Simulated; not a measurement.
# Simulated STM of 1T-SbSI, 2 layers, AB, part 2 of 2

What would an STM show on 1T-SbSI, 2 layers, AB at several biases?

Plane-wave DFT, PBE-D4, built-in PAW (the session's first sound run).

So far. Step 2 (Relaxing the slab): The lattice constant a goes from 4.137 to 4.019 Å. Step 3 (Images and spectra): Over the biases and setpoints the corrugation runs from 0.11 to 0.94 Å.

**4. Another functional: hamiltonian.xc = "rpbe"**

This step: plane-wave DFT, RPBE, built-in PAW; Tersoff-Hamann images, but for the change named below.

The geometry is kept and the functional is RPBE; other changes against the main runs: but for the change named below files and no dispersion term, which doesn't act on the electrons.

File input.yaml:

```yaml
crystal:
  lattice:
    - [4.0187200831, 0.0, 0.0]
    - [-2.0093600416, 3.4803136827, 0.0]
    - [0.0, 0.0, 27.0532290972]
  atoms:
    - { symbol: I, position: [0.6666666667, 0.3333333333, 0.3141953949] }
    - { symbol: Sb, position: [0.0, 0.0, 0.3934518483] }
    - { symbol: S, position: [0.3333333333, 0.6666666667, 0.4426485247] }
    - { symbol: I, position: [0.0, 0.0, 0.5572949866] }
    - { symbol: Sb, position: [0.3333333333, 0.6666666667, 0.6365712616] }
    - { symbol: S, position: [0.6666666667, 0.3333333333, 0.6858046051] }
kpoints:
  mp_grid: { grid: [18, 18, 1] }
hamiltonian:
  xc: rpbe
scf:
  occupations: { method: fermi_dirac, width: 0.05 }
  convergence: { dr2_threshold: 1.0e-09 }
  n_extra_bands: 13
efield:
  axis: 3
  dipole_correction: true
  ramp_position: 0.97
  ramp_width: 0.06
output:
  band_densities: [{ e_range: [-1.5, 0] }, { e_range: [0, 1.5] }]
  write_potential: true
  write_density: true
  volumetric_format: npy
```

Started as:

```
$ dft run input.yaml --threads 4 --pin off --max-ram 6144MiB --backend cpu --events-out ev --progress --plain --runs-dir out
```

Wall time 23 s (4 threads of Arm Neoverse V2, shared host); peak memory 1.2 GiB.

Numbers from this step:

```
dipole along the normal        : -0.05765 e·Å
decay constant at -1.5 V       : 1.339 Å⁻¹
decay constant at +1.5 V       : 1.076 Å⁻¹
step between the vacuum levels : 0.7459 eV
```

Tip height over the top atom over a1 and a2. Constant current at the density 1.997e-04 e/Å^3, sample bias -1.5 V.

Ten even steps from '_' (2.11 Å) to '@' (2.78 Å):
```
____....::::--====++++++++++++++++++====--::::....____
__......::::----====================----::::......____
........::::::----------------------::::::............
::::::::::::::::::::::----::::::::::::::::::::::::::::
--::::::::::::::::::::::::::::::::::::::::::----------
------::::::....................::::::------==========
====----::::....__________....::::----========++++====
++====--::::..____________..::::--====++++++++++++++++
++++==--::::..__________..::::--==++++****************
++++==--::::..________..::::--==++++****##########****
**++==----::..______..::----==++****######%%%%######**
**++==----::..____..::----==++**####%%%%%%%%%%%%%%####
**++==--::::......::::--==++**####%%%%%%@@@@%%%%%%####
**++==--::::....::::--==++**####%%%%@@@@@@@@@@%%%%####
**++==--::::..::::--==++**####%%%%@@@@@@@@@@@@%%%%####
**++==--::::::::--==++**####%%%%@@@@@@@@@@@@@@%%%%####
++++==--::::::--==++++**##%%%%@@@@@@@@@@@@@@@@%%%%##**
++==--::::::::--==++**##%%%%@@@@@@@@@@@@@@@@@@%%%%##**
++==--::::::--==++****##%%%%@@@@@@@@@@@@@@@@%%%%##****
==--::::::::--==++**####%%@@@@@@@@@@@@@@@@@@%%####**++
--::::..::::--==++**##%%%%@@@@@@@@@@@@@@@@%%%%##**++==
--::....::--====++**##%%%%%%@@@@@@@@@@%%%%%%##**++====
::......::--==++++**####%%%%%%%%%%%%%%%%####**++++==--
........::--==++++**####%%%%%%%%%%%%%%####**++++==--::
______..::--====++****################****++====--::..
______..::--====++******##########******++====--::..__
______..::----==++++++************++++++==----::..____
```
Columns: a1 from 0 to 0.963; rows upwards: a2 from 0 to 0.963.

Tip height over the top atom over a1 and a2. Constant current at the density 2.065e-04 e/Å^3, sample bias +1.5 V.

Values in Å, 12 rows by 16 columns, each cell a mean:
```
2.36 2.37 2.40 2.43 2.46 2.49 2.51 2.52 2.52 2.50 2.48 2.45 2.42 2.39 2.37 2.35
2.39 2.41 2.43 2.45 2.48 2.49 2.51 2.51 2.50 2.48 2.46 2.44 2.41 2.39 2.38 2.38
2.44 2.45 2.46 2.48 2.49 2.50 2.50 2.50 2.49 2.48 2.46 2.45 2.44 2.43 2.43 2.43
2.48 2.48 2.49 2.50 2.50 2.50 2.50 2.50 2.50 2.49 2.48 2.48 2.48 2.48 2.48 2.48
2.52 2.51 2.51 2.50 2.50 2.50 2.50 2.51 2.51 2.52 2.52 2.53 2.54 2.54 2.53 2.52
2.53 2.52 2.51 2.50 2.50 2.50 2.51 2.52 2.53 2.55 2.57 2.58 2.58 2.58 2.57 2.55
2.52 2.50 2.49 2.48 2.48 2.49 2.51 2.53 2.56 2.59 2.61 2.61 2.61 2.60 2.58 2.55
2.50 2.47 2.46 2.46 2.47 2.49 2.52 2.55 2.59 2.61 2.63 2.63 2.62 2.59 2.56 2.53
2.45 2.43 2.43 2.44 2.46 2.49 2.53 2.57 2.60 2.62 2.62 2.62 2.60 2.56 2.53 2.49
2.41 2.39 2.40 2.42 2.45 2.49 2.53 2.57 2.59 2.60 2.60 2.58 2.56 2.52 2.48 2.44
2.37 2.36 2.38 2.41 2.45 2.49 2.53 2.56 2.57 2.57 2.56 2.54 2.50 2.46 2.42 2.39
2.35 2.36 2.38 2.42 2.45 2.49 2.52 2.54 2.54 2.54 2.52 2.49 2.46 2.41 2.38 2.36
```
Columns: a1 from 0 to 0.963; rows upwards: a2 from 0 to 0.963.

The gap is 1.33 eV.

**5. Another functional: hamiltonian.xc = "hse06"**

This step: plane-wave DFT, HSE06, built-in PAW; Tersoff-Hamann images, but for the change named below.

The geometry is kept and the functional is HSE06; other changes against the main runs: but for the change named below files, k-mesh 18×18×1 → 8×8×1 and no dispersion term, which doesn't act on the electrons.

input.yaml, as its differences from that of step 4:

```diff
@@ -13,5 +13,5 @@
 kpoints:
-  mp_grid: { grid: [18, 18, 1] }
+  mp_grid: { grid: [8, 8, 1] }
 hamiltonian:
-  xc: rpbe
+  xc: hse06
 scf:
```

The job ended after 2.3 min (4 threads; peak memory 5.4 GiB; 8.7 min of CPU time).

This step gave:

| Property | Result |
| --- | --- |
| gap on the k-mesh | 1.897 eV |
| dipole along the normal | -0.04432 e·Å |
| decay constant at -1.5 V | 1.354 Å⁻¹ |
| decay constant at +1.5 V | 1.058 Å⁻¹ |
| step between the vacuum levels | 0.5734 eV |
| ionisation energy, upper face | 6.402 eV |
| electron affinity, upper face | 4.505 eV |
| ionisation energy, lower face | 5.829 eV |

Tip height over the top atom over a1 and a2. Constant current at the density 1.159e-04 e/Å^3, sample bias -1.5 V.

Ten even steps from '_' (1.99 Å) to '@' (2.78 Å):
```
____....::--====++++**************++++====--::....____
__....::::----====++++++++++++++++====----::::....____
....::::::----======++++++++++======----::::::........
::::::::--------================--------::::::::::::::
------------------------------------------------------
====------------------------------------==============
++======------::::::::::::::------======++++++++++++++
++++======----::::::::::::----======++++++**********++
**++++====----::::::::::----====++++********####******
****++++==----::::::::----==++++****##################
****++++==----::::::----==++++****####%%%%%%%%%%%%####
##**++++==----::::----==++++**####%%%%%%%%%%%%%%%%%%##
##**++++==----::----==++++**####%%%%%%@@@@@@@@%%%%%%##
##**++++==--------==++++**####%%%%@@@@@@@@@@@@@@%%%%##
##**++====------====++**####%%%%@@@@@@@@@@@@@@@@%%%%##
****++==--------==++****##%%%%@@@@@@@@@@@@@@@@@@%%%%##
**++====------====++**##%%%%@@@@@@@@@@@@@@@@@@@@%%%%##
**++==--------==++**####%%%%@@@@@@@@@@@@@@@@@@%%%%####
++==----------==++**##%%%%@@@@@@@@@@@@@@@@@@@@%%%%##**
++==--::::--==++++**##%%%%@@@@@@@@@@@@@@@@@@%%%%##**++
==--::::::--==++****##%%%%@@@@@@@@@@@@@@@@%%%%##****++
--::::::::--==++**####%%%%@@@@@@@@@@@@@@%%%%####**++==
::......::--==++**####%%%%%%@@@@@@@@%%%%%%####**++==--
........::--==++****##%%%%%%%%%%%%%%%%%%##****++==--::
______..::--==++****####%%%%%%%%%%%%####****++==--::..
______..::--==++++**##################**++++==--::..__
______..::--==++++******########******++++==--::..____
```
Columns: a1 from 0 to 0.963; rows upwards: a2 from 0 to 0.963.

Tip height over the top atom over a1 and a2. Constant current at the density 5.325e-05 e/Å^3, sample bias +1.5 V.

Values in Å, 12 rows by 16 columns, each cell a mean:
```
2.43 2.44 2.45 2.47 2.49 2.50 2.52 2.52 2.52 2.51 2.50 2.48 2.46 2.45 2.44 2.43
2.45 2.46 2.48 2.50 2.51 2.53 2.54 2.54 2.53 2.52 2.50 2.48 2.46 2.45 2.44 2.44
2.47 2.48 2.50 2.52 2.54 2.55 2.55 2.55 2.54 2.52 2.50 2.48 2.47 2.45 2.45 2.45
2.49 2.50 2.52 2.54 2.55 2.56 2.56 2.55 2.54 2.52 2.50 2.48 2.47 2.47 2.47 2.47
2.51 2.52 2.54 2.55 2.56 2.56 2.55 2.54 2.53 2.51 2.50 2.49 2.49 2.49 2.49 2.49
2.51 2.52 2.53 2.54 2.55 2.54 2.53 2.52 2.51 2.51 2.51 2.51 2.51 2.51 2.51 2.51
2.51 2.52 2.52 2.53 2.53 2.52 2.51 2.51 2.51 2.52 2.53 2.54 2.53 2.53 2.52 2.51
2.50 2.50 2.50 2.50 2.50 2.50 2.50 2.50 2.52 2.53 2.55 2.55 2.54 2.52 2.51 2.50
2.47 2.47 2.47 2.47 2.47 2.48 2.49 2.51 2.52 2.54 2.54 2.54 2.52 2.50 2.49 2.48
2.45 2.45 2.45 2.45 2.46 2.47 2.49 2.51 2.52 2.53 2.53 2.52 2.50 2.48 2.47 2.46
2.44 2.44 2.44 2.45 2.46 2.47 2.49 2.50 2.51 2.51 2.51 2.49 2.48 2.46 2.45 2.44
2.43 2.43 2.44 2.45 2.47 2.48 2.50 2.51 2.51 2.51 2.50 2.48 2.47 2.45 2.44 2.43
```
Columns: a1 from 0 to 0.963; rows upwards: a2 from 0 to 0.963.

The gap is 1.90 eV, with the valence edge 6.40 eV and the conduction edge 4.51 eV under the upper vacuum level.

**6. Varying the input**

This step: plane-wave DFT, PBE-D4, built-in PAW; Tersoff-Hamann images.

A run with a changed input: it repeats the earlier run that gave the images with kpoints.mp_grid.grid from [18, 18, 1] to [4, 4, 1]; its output block differs too.

input.yaml, as its differences from that of step 5:

```diff
@@ -13,5 +13,6 @@
 kpoints:
-  mp_grid: { grid: [8, 8, 1] }
+  mp_grid: { grid: [4, 4, 1] }
 hamiltonian:
-  xc: hse06
+  xc: pbe
+  dispersion: d4
 scf:
```

It took 2.6 s on 4 threads; peak memory 0.66 GiB.

```
                                      quantity  this run  earlier run  difference
                 dipole along the normal (e·Å)  -0.05659     -0.05662      3.4e-5
                decay constant at -1.5 V (Å⁻¹)     1.379        1.359       0.020
corrugation at -1.5 V, setpoint from 2.5 Å (Å)    0.6960       0.6800       0.016
                decay constant at +1.5 V (Å⁻¹)     1.105        1.096      0.0095
corrugation at +1.5 V, setpoint from 2.5 Å (Å)    0.3695       0.2847       0.085
```

What moves beyond 0.01 in its unit (for the dipole 0.5 % and 5e-5 e·Å, for corrugations under 0.1 Å a tenth of their size): corrugation at +1.5 V, setpoint from 2.5 Å (+0.0848 Å), decay constant at -1.5 V (+0.0199 Å⁻¹) and corrugation at -1.5 V, setpoint from 2.5 Å (+0.016 Å).

The change shows in the results, which are not taken further.

**7. The same run with other settings: efield.ramp_width = 0.15**

Another changed input: it repeats the earlier run that gave the images with efield.ramp_width from 0.06 to 0.15; its output block differs too.

input.yaml, as its differences from that of step 6:

```diff
@@ -13,3 +13,3 @@
 kpoints:
-  mp_grid: { grid: [4, 4, 1] }
+  mp_grid: { grid: [18, 18, 1] }
 hamiltonian:
@@ -25,3 +25,3 @@
   ramp_position: 0.97
-  ramp_width: 0.06
+  ramp_width: 0.15
 output:
```

Elapsed: 21 s, on 4 threads; peak memory 1.2 GiB; 82 s of CPU time.

Numbers from this step:

| Property | Result |
| --- | --- |
| dipole along the normal | -0.05663 e·Å |
| decay constant at -1.5 V | 1.359 Å⁻¹ |
| decay constant at +1.5 V | 1.096 Å⁻¹ |
| step between the vacuum levels | 0.7327 eV |

Tip height over the top atom over a1 and a2. Constant current at the density 2.016e-04 e/Å^3, sample bias -1.5 V.

Values in Å, 12 rows by 16 columns, each cell a mean:
```
2.20 2.22 2.26 2.32 2.37 2.41 2.44 2.45 2.45 2.43 2.39 2.35 2.30 2.25 2.21 2.19
2.27 2.27 2.27 2.27 2.28 2.30 2.31 2.31 2.30 2.29 2.28 2.28 2.27 2.28 2.28 2.28
2.37 2.33 2.28 2.24 2.20 2.18 2.18 2.19 2.21 2.25 2.29 2.33 2.37 2.40 2.40 2.39
2.45 2.38 2.31 2.22 2.15 2.11 2.12 2.18 2.25 2.33 2.41 2.47 2.51 2.52 2.52 2.50
2.50 2.42 2.32 2.21 2.14 2.13 2.19 2.29 2.39 2.48 2.56 2.60 2.63 2.63 2.61 2.57
2.52 2.43 2.32 2.22 2.18 2.22 2.32 2.44 2.53 2.61 2.66 2.69 2.71 2.69 2.66 2.61
2.51 2.41 2.31 2.24 2.26 2.34 2.45 2.55 2.63 2.70 2.74 2.75 2.75 2.72 2.68 2.61
2.47 2.37 2.29 2.27 2.34 2.44 2.55 2.64 2.70 2.75 2.77 2.77 2.76 2.72 2.66 2.58
2.40 2.31 2.27 2.31 2.41 2.51 2.61 2.68 2.73 2.76 2.77 2.76 2.73 2.67 2.60 2.51
2.31 2.25 2.27 2.35 2.45 2.54 2.62 2.68 2.72 2.73 2.73 2.71 2.66 2.59 2.51 2.41
2.22 2.22 2.27 2.36 2.46 2.54 2.60 2.64 2.67 2.67 2.65 2.62 2.56 2.48 2.39 2.30
2.17 2.20 2.27 2.35 2.43 2.49 2.54 2.57 2.58 2.57 2.54 2.49 2.43 2.35 2.27 2.21
```
Columns: a1 from 0 to 0.963; rows upwards: a2 from 0 to 0.963.

Tip height over the top atom over a1 and a2. Constant current at the density 1.905e-04 e/Å^3, sample bias +1.5 V.

Ten even steps from '0' (2.35 Å) to '9' (2.63 Å):
```
000112334555666555433211000
001122344555555554432211000
011223344555555544332211000
112233444555555444332211111
222333445555555443332222112
233344445555554444333222222
334444455555554444433333333
444445555555555444444444444
555555555555555555555555555
555555555555555555555666555
655555555555555566666666666
665555555555556666777777766
665555555555566677788887776
665555445555666778888888776
655544444555667888999988876
655444444556677899999998776
554443444556678899999988766
544333344556778999999987765
433333334556788999999887655
332222334556788999998876554
222222234566788999988766543
211112234566788898887665432
111112234566778888776654322
000011234556777877765543211
000011234556677776655432110
000012234556666666554322100
000012234556666665543221000
```
Columns: a1 from 0 to 0.963; rows upwards: a2 from 0 to 0.963.

```
                                      quantity  this run  earlier run  difference
                 dipole along the normal (e·Å)  -0.05663     -0.05662     -6.4e-6
                decay constant at -1.5 V (Å⁻¹)     1.359        1.359      3.4e-6
corrugation at -1.5 V, setpoint from 2.5 Å (Å)    0.6800       0.6800      9.9e-8
                decay constant at +1.5 V (Å⁻¹)     1.096        1.096      1.1e-5
corrugation at +1.5 V, setpoint from 2.5 Å (Å)    0.2847       0.2847      2.2e-6
```

Nothing in the table moves by 0.01 in its unit (for the dipole 0.5 % and 5e-5 e·Å).

**8. Outcome**

| Item | Value |
| --- | --- |
| filled states, sample bias -1 V, setpoint the mean density at 2.5 Å | corrugation 0.94 Å, highest over S |
| filled states, sample bias -1 V, setpoint the mean density at 4 Å | corrugation 0.29 Å, highest over S |
| filled states, sample bias -1.5 V, setpoint the mean density at 2.5 Å | corrugation 0.68 Å, highest over S |
| filled states, sample bias -1.5 V, setpoint the mean density at 4 Å | corrugation 0.30 Å, highest over S |
| filled states, sample bias -2.5 V, setpoint the mean density at 2.5 Å | corrugation 0.72 Å, highest over S |
| filled states, sample bias -2.5 V, setpoint the mean density at 4 Å | corrugation 0.29 Å, highest over S |
| empty states, sample bias +1 V, setpoint the mean density at 2.5 Å | corrugation 0.36 Å, highest over S |
| empty states, sample bias +1 V, setpoint the mean density at 4 Å | corrugation 0.11 Å, highest over S |
| empty states, sample bias +1.5 V, setpoint the mean density at 2.5 Å | corrugation 0.28 Å, highest over S |
| empty states, sample bias +1.5 V, setpoint the mean density at 4 Å | corrugation 0.13 Å, highest over S |
| empty states, sample bias +2.5 V, setpoint the mean density at 2.5 Å | corrugation 0.41 Å, highest over S |
| empty states, sample bias +2.5 V, setpoint the mean density at 4 Å | corrugation 0.19 Å, highest over S |

What this shows: The bright spots lie over S in the filled states and over S in the empty states, with corrugations from 0.11 to 0.94 Å. Between 3 and 5 Å the density falls as exp(−2κz) with κ from 1.07 to 1.42 Å⁻¹, so the current drops by a factor of 8.5 to 17 per ångström. Biases count from the Fermi level of the run, which lies in the gap, so windows that don't reach a band edge give no image. The Tersoff-Hamann model takes an s-wave tip and leaves out forces between tip and sample. Images nearer than 3 Å are at the edge of what it can describe. Spin-orbit coupling is left out, which matters for the bands of elements this heavy.

[Logs are printed without paths, hosts, clocks, repeated set-up lines and the standing remarks that a program may print on its own settings, such as how far it seeks lower states.]

[Hosts, paths, dates, database ids (printed as entryN), source tags and the programs' standing remarks are cut or masked in the printed files.]
